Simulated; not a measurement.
## Honeycomb AlN monolayer in a perpendicular field

Aim: how the honeycomb AlN monolayer screens a field along its normal, and what the field does to its bands. A positive field points along +c.

Calculated with an electronic-structure code; plane-wave DFT, PBE-D3(BJ), built-in PAW (set soft_1); PAW set soft_1.

Report form: the programs' logs are mostly left out.

## Step 1: The starting structure

The cell holds 2 atoms: 1 N and 1 Al. Its edges and angles: a = 3.130 Å, b = 3.130 Å, c = 31.000 Å, α = 90.0°, β = 90.0°, γ = 120.0°. Vacuum lies along c.

## Step 2: Relaxation

The starting cell is a guess, so the in-plane lattice and the atoms are relaxed first, with the slab cut off from its images along the normal.

input.yaml reads:

```yaml
crystal:
  lattice:
    - [3.13, 0.0, 0.0]
    - [-1.565, 2.7106595138, 0.0]
    - [0.0, 0.0, 31.0]
  atoms:
    - { symbol: "N", position: [0.6666666667, 0.3333333333, 0.5] }
    - { symbol: Al, position: [0.3333333333, 0.6666666667, 0.5] }
  periodic: [true, true, false]
kpoints:
  mp_grid: { grid: [12, 12, 1] }
hamiltonian:
  xc: pbe
  dispersion: d3bj
  pseudopotentials: { kind: paw, paw: { folder: soft_1 } }
scf:
  occupations: { method: fermi_dirac, width: 0.05 }
  convergence: { dr2_threshold: 1.0e-09 }
relax:
  f_tol: 0.004
  max_steps: 90
  cell: {}
output:
  write_potential: true
  write_density: true
  volumetric_format: npy
```

Launch:

```bash
$ dft run input.yaml --threads 2 --pin off --max-ram 3072MiB --backend cpu --events-out ev --progress --plain --runs-dir out
```

It took 15 s on 2 threads of Arm Neoverse N1, shared host; peak memory 0.43 GiB; 29 s of CPU time.

Step by step:

| step | energy less that of the first step (eV) | largest force component (eV/Å) | volume (Å³) |
| --- | --- | --- | --- |
| 1 | 0.0000 | 0.0000 | 263.02 |
| 2 | -0.0007 | 0.0000 | 262.36 |
| 3 | -0.0011 | 0.0000 | 261.53 |
| 4* | -0.0009 | 0.0000 | 261.53 |

Relaxation steps marked * repeat the geometry before them on a plane-wave basis chosen anew for their cell, so energy and pressure can jump there.

The run keeps the 12 symmetry operations that it works with, so distortions that break them were not tested.

```csv
cell as run,before,after,change
a (Å),3.130,3.121,-0.3 %
b (Å),3.130,3.121,-0.3 %
```

The relaxed structure:

```xyz
2
Lattice="3.1211 0.0000 0.0000 -1.5606 2.7030 0.0000 0.0000 0.0000 31.0000" Properties=species:S:1:pos:R:3
N     1.5606    0.9010   15.5000
Al    0.0000    1.8020   15.5000
```

Numbers from this step:

```yaml
gap_on_the_k_mesh: 2.920 eV
```

The lattice constant a goes from 3.130 to 3.121 Å.

## Step 3: Atoms held, field 0

A sawtooth potential applies the field, turning back in the middle of the vacuum. With the dipole correction the typed value is the field outside the slab. The induced dipole is small, so the SCF threshold is tight.

The cell differs from the one that the last finished run ended in (c 31.000 → 18.000 Å).

input.yaml reads:

```yaml
crystal:
  lattice:
    - [3.1211210065, 0.0, 0.0]
    - [-1.5605605033, 2.7029700799, 0.0]
    - [0.0, 0.0, 18.0]
  atoms:
    - { symbol: "N", position: [0.6666666667, 0.3333333333, 0.5] }
    - { symbol: Al, position: [0.3333333333, 0.6666666667, 0.5] }
kpoints:
  mp_grid: { grid: [18, 18, 1] }
  band_path:
    path: [[0, 0, 0], [0.5, 0, 0], [0.33333333, 0.33333333, 0], [0, 0, 0]]
    npoints: 16
hamiltonian:
  xc: pbe
  dispersion: d3bj
  pseudopotentials: { kind: paw, paw: { folder: soft_1 } }
scf:
  occupations: { method: fermi_dirac, width: 0.02585 }
  convergence: { dr2_threshold: 1.0e-10 }
efield:
  axis: 3
  dipole_correction: true
  ramp_position: 0.97
  ramp_width: 0.06
  amplitude: 0
output:
  dos: { projected: true, e_range: [-6, 5] }
  write_potential: true
  write_density: true
  volumetric_format: npy
  elf: true
```

Wall time 8.2 s (2 threads); peak memory 0.4 GiB; 16 s of CPU time.

This step gave:

* dipole along the normal: 4.33e-7 e·Å
* gap along the path: 2.920 eV
* smallest direct gap along the path: 3.628 eV
* ionisation energy, upper face: 5.320 eV
* electron affinity, upper face: 2.399 eV
* gap, the smaller of path and mesh: 2.920 eV

Running mean over a fixed 2.7 Å (it still follows the layers) of the planar mean; the ramp of the sawtooth is left out. The electron's electrostatic potential energy less the Fermi level by z:

| z (Å) | electron's electrostatic potential energy less the Fermi level (eV) |
| --- | --- |
| 2.88 | 3.84 |
| 3.31 | 3.84 |
| 3.74 | 3.84 |
| 4.18 | 3.84 |
| 4.61 | 3.84 |
| 5.04 | 3.84 |
| 5.47 | 3.83 |
| 5.90 | 3.79 |
| 6.19 | 3.73 |
| 6.62 | 3.48 |
| 7.06 | 2.62 |
| 7.49 | 0.746 |
| 7.92 | -1.43 |
| 8.35 | -2.98 |
| 8.78 | -3.51 |
| 9.22 | -3.51 |
| 9.65 | -2.98 |
| 10.08 | -1.43 |
| 10.51 | 0.746 |
| 10.94 | 2.62 |
| 11.38 | 3.48 |
| 11.81 | 3.73 |
| 12.10 | 3.79 |
| 12.53 | 3.83 |
| 12.96 | 3.84 |
| 13.39 | 3.84 |
| 13.82 | 3.84 |
| 14.26 | 3.84 |
| 14.69 | 3.84 |
| 15.12 | 3.84 |

The density of states has structure finer than the step of the table below, so its rows give means over 0.25 eV, whole bins alone (the curve runs from -6 to 3.43 eV). Peaks (eV: height): -5.640: 1.82, -3.460: 1.84, -3.220: 3.78, -2.990: 4.44, -2.770: 2.22, -2.640: 3.08, -1.780: 4.47.

Table of density of states by energy, zero at the Fermi level of the run, which the smearing sets inside the gap; means over each step:

```csv
energy (eV),density of states (states/eV a cell)
-5.75,1.45
-5.50,1.16
-5.25,0.596
-5.00,0.516
-4.75,0.585
-4.50,0.613
-4.25,0.656
-4.00,0.705
-3.75,1.06
-3.50,1.36
-3.25,1.73
-3.00,2.66
-2.75,1.79
-2.50,2.03
-2.25,1.62
-2.00,1.20
-1.75,2.05
-1.50,0.653
-1.25,0
-1.00,0
-0.75,0
-0.50,0
-0.25,0
0.00,0
0.25,0
0.50,0
0.75,0
1.00,0
1.25,0
1.50,0.120
1.75,0.222
2.00,0.253
2.25,0.282
2.50,0.310
2.75,0.330
3.00,0.355
3.25,0.372
```

Layers: AlN from below. The projected DOS per atom by energy from the Fermi level; read off at these points:

```csv
energy from the Fermi level (eV),projected DOS per atom (states/eV)
-5.96,0.548
-5.69,0.811
-5.60,0.922
-5.42,0.409
-5.24,0.290
-4.97,0.261
-4.70,0.293
-4.43,0.308
-4.16,0.332
-3.98,0.355
-3.71,0.624
-3.53,0.802
-3.44,0.572
-3.17,1.03
-2.99,1.57
-2.90,1.30
-2.63,1.23
-2.45,0.929
-2.18,0.613
-1.91,0.686
-1.82,1.07
-1.64,0.714
-1.37,0
-1.19,0
-0.92,0
-0.65,0
-0.38,0
-0.11,0
0.07,0
0.34,0
0.61,0
0.88,0
1.15,0
1.42,0.00292
1.60,0.0703
1.87,0.0834
2.14,0.0959
2.41,0.104
2.68,0.111
2.86,0.117
3.13,0.122
3.40,0.155
```

Electronic bands along the path, in eV, zero at the Fermi level of the run, which the smearing sets inside the gap:

```
  point  band 2  band 3  band 4  band 5  band 6  band 7  band 8
      Γ   -3.74   -2.19   -2.19    1.44    3.41    3.81    4.81
halfway   -4.47   -2.94   -2.58    3.05    4.21    5.13    5.82
      M   -6.31   -2.92   -1.77    3.86    4.69    6.86    8.07
halfway   -6.02   -3.82   -1.65    4.15    5.69    7.10    7.79
      K   -5.30   -5.08   -1.48    4.58    6.64    6.83    7.69
halfway   -4.73   -3.00   -2.70    3.53    4.36    5.57    6.09
      Γ   -3.74   -2.19   -2.19    1.44    3.41    3.81    4.81
```

ELF in the ca plane at fractional y = 0.333, with atoms of N within 0.2 Å of it. It is the smooth field of the valence electrons, not physical close to the nuclei.

Ten even steps from '0' (0.00) to '9' (0.83), each cell a mean:
```
00000000000000000136899975210000000000000000
00000000000000001257986986310000000000000000
00000000000000001357952886420000000000000000
00000000000000001257987986310000000000000000
00000000000000000136899974200000000000000000
00000000000000000013556542100000000000000000
00000000000000000001211221000000000000000000
00000000000000000013577642100000000000000000
```
Columns run along c (18.0 Å), rows up along a (3.1 Å). Atoms in or near the plane, at fractional coordinates: N at (0.50, 0.67).

Valence density in the ca plane at fractional y = 0.333, with atoms of N within 0.2 Å of it. It is the smooth field of the valence electrons, not physical close to the nuclei.

Values in e/Å³, 5 rows by 16 columns, each cell a mean:
```
0.0 0.0 0.0 0.0 0.0 0.0 0.0 0.7 1.0 0.1 0.0 0.0 0.0 0.0 0.0 0.0
0.0 0.0 0.0 0.0 0.0 0.0 0.0 1.5 2.1 0.1 0.0 0.0 0.0 0.0 0.0 0.0
0.0 0.0 0.0 0.0 0.0 0.0 0.0 0.7 1.0 0.1 0.0 0.0 0.0 0.0 0.0 0.0
0.0 0.0 0.0 0.0 0.0 0.0 0.0 0.2 0.2 0.0 0.0 0.0 0.0 0.0 0.0 0.0
0.0 0.0 0.0 0.0 0.0 0.0 0.0 0.2 0.2 0.0 0.0 0.0 0.0 0.0 0.0 0.0
```
Columns run along c (18.0 Å), rows up along a (3.1 Å). Atoms in or near the plane, at fractional coordinates: N at (0.50, 0.67).

Electrostatic potential energy in the ca plane at fractional y = 0.333, with atoms of N within 0.2 Å of it. With pseudopotentials it is smooth inside the atoms' cores, unlike the true potential.

Ten even steps from '0' (-13 eV) to '9' (2 eV), each cell a mean:
```
99999999999999999999732689999999999999999999
99999999999999999999500189999999999999999999
99999999999999999999300089999999999999999999
99999999999999999999500189999999999999999999
99999999999999999999742689999999999999999999
99999999999999999998632478999999999999999999
99999999999999999987510368999999999999999999
99999999999999999998632578999999999999999999
```
Columns run along c (18.0 Å; values clipped at the 3rd and 97th percentile), rows up along a (3.1 Å). Atoms in or near the plane, at fractional coordinates: N at (0.50, 0.67).

The gap is 2.92 eV, with the valence edge 5.32 eV and the conduction edge 2.40 eV under the upper vacuum level.

## Step 4: Atoms held, field 0.1 V/Å

input.yaml: that of step 3 with these lines changed.

```diff
@@ -23,7 +23,6 @@
   dipole_correction: true
-  ramp_position: 0.97
-  ramp_width: 0.06
-  amplitude: 0
+  ramp_position: 0.9394
+  ramp_width: 0.1211
+  amplitude: 0.1
 output:
-  dos: { projected: true, e_range: [-6, 5] }
   write_potential: true
@@ -31,2 +30 @@
   volumetric_format: npy
-  elf: true
```

The job ended after 8.2 s (2 threads; peak memory 0.37 GiB).

The dipole is 0.0127 e·Å, and the gap 2.916 eV.

## Step 5: Single point, field -0.1 V/Å

input.yaml: that of step 4 with these lines changed.

```diff
@@ -25,3 +25,3 @@
   ramp_width: 0.1211
-  amplitude: 0.1
+  amplitude: -0.1
 output:
```

It took 8.3 s on 2 threads; peak memory 0.37 GiB; 16 s of CPU time.

The dipole is -0.0127 e·Å, and the gap 2.916 eV.

## Step 6: Response, atoms held

This step: plane-wave DFT, PBE-D3(BJ), built-in PAW (set soft_1); response to a field along the normal, atoms held; PAW set soft_1.

The dipoles give the slope, and the difference of two potentials shows where the field is screened.

Numbers from this step:

```
equivalent conductor thickness p/(ε₀AE) : 2.726 Å
distance between the outer atoms        : 0 Å
```

Dipole of the cell against applied field:

```csv
applied field (V/Å),dipole of the cell (e·Å)
-0.1000,-0.0127
0.0000,4.3e-7
0.1000,0.0127
```

Local field over the applied field, running mean. From the potentials at -0.1 and 0.1 V/Å; running mean over 2.5 Å. The local field over applied field by z:

```
z (Å)  local field over applied field
  4.5                           0.998
  5.0                           0.994
  5.5                           0.981
  6.0                           0.949
  6.5                           0.875
  7.0                           0.737
  7.5                           0.554
  8.0                           0.380
  8.5                           0.225
  9.0                           0.161
  9.5                           0.225
 10.0                           0.380
 10.5                           0.554
 11.0                           0.737
 11.5                           0.875
 12.0                           0.949
 12.5                           0.981
 13.0                           0.994
 13.5                           0.998
```

Electrons, planar mean, per unit field. Table of induced electron density by z:

z (Å), induced electron density (e/Å³ per V/Å) and a bar from the least value:
```
     4.03    0.00000 ###############
     4.32    0.00001 ###############
     4.75    0.00002 ###############
     5.04    0.00003 ###############
     5.47    0.00008 ###############
     5.76    0.00015 ################
     6.05    0.00027 ################
     6.48    0.00063 #################
     6.77    0.00106 ###################
     7.06    0.00172 ######################
     7.49    0.00310 ###########################
     7.78    0.00388 ##############################
     8.21    0.00328 ############################
     8.50    0.00098 ###################
     8.78   -0.00111 ###########
     9.22    0.00111 ###################
     9.50   -0.00098 ###########
     9.79   -0.00328 ##
    10.22   -0.00388 
    10.51   -0.00310 ###
    10.94   -0.00172 ########
    11.23   -0.00106 ###########
    11.52   -0.00063 #############
    11.95   -0.00027 ##############
    12.24   -0.00015 ##############
    12.53   -0.00008 ###############
    12.96   -0.00003 ###############
    13.25   -0.00002 ###############
    13.68   -0.00001 ###############
    13.97    0.00000 ###############
```

The smaller of the gaps on the path and on the k-mesh, counted as 0 under 0.03 eV. The gap stays at 2.92 eV for applied field from -0.1 to 0.1 V/Å.

By hand: between -0.1 and 0.1 V/Å the dipole changes by 0.02542 e·Å, a slope of 0.1271 e·Å²/V. A perfect conductor of thickness t has p = ε₀AEt, so t = 180.95 × 0.1271 / 8.436 = 2.73 Å (e/ε₀ = 180.95 V·Å, A in Å²).

The induced dipole is that of a conductor 2.73 Å thick.

## Step 7: Outcome

| Item | Value |
| --- | --- |
| gap without field | 2.92 eV |
| ionisation energy, upper face | 5.32 eV |
| electron affinity, upper face | 2.40 eV |
| equivalent conductor thickness, atoms held | 2.73 Å |

The induced dipole equals that of a perfect conductor 2.73 Å thick, for a flat layer of atoms; an out-of-plane ε follows only once a thickness t is chosen, by 1 − 1/ε = 2.73 Å / t. The gap stays within 0.01 eV of 2.92 eV over the fields run, up to 0.1 V/Å in size. Semilocal functionals give gaps that are too small, and excitons are not included.

[Logs are printed without paths, hosts, clocks, repeated set-up lines and the standing remarks that a program may print on its own settings, such as how far it seeks lower states.]

[Hosts, paths, dates, database ids (printed as entryN), source tags and the programs' standing remarks are cut or masked in the printed files.]

[Maps of the electrostatic potential energy from the program leave out the sawtooth potential of an applied field or a dipole correction, so their vacuum need not be flat; planar profiles and work functions include it.]
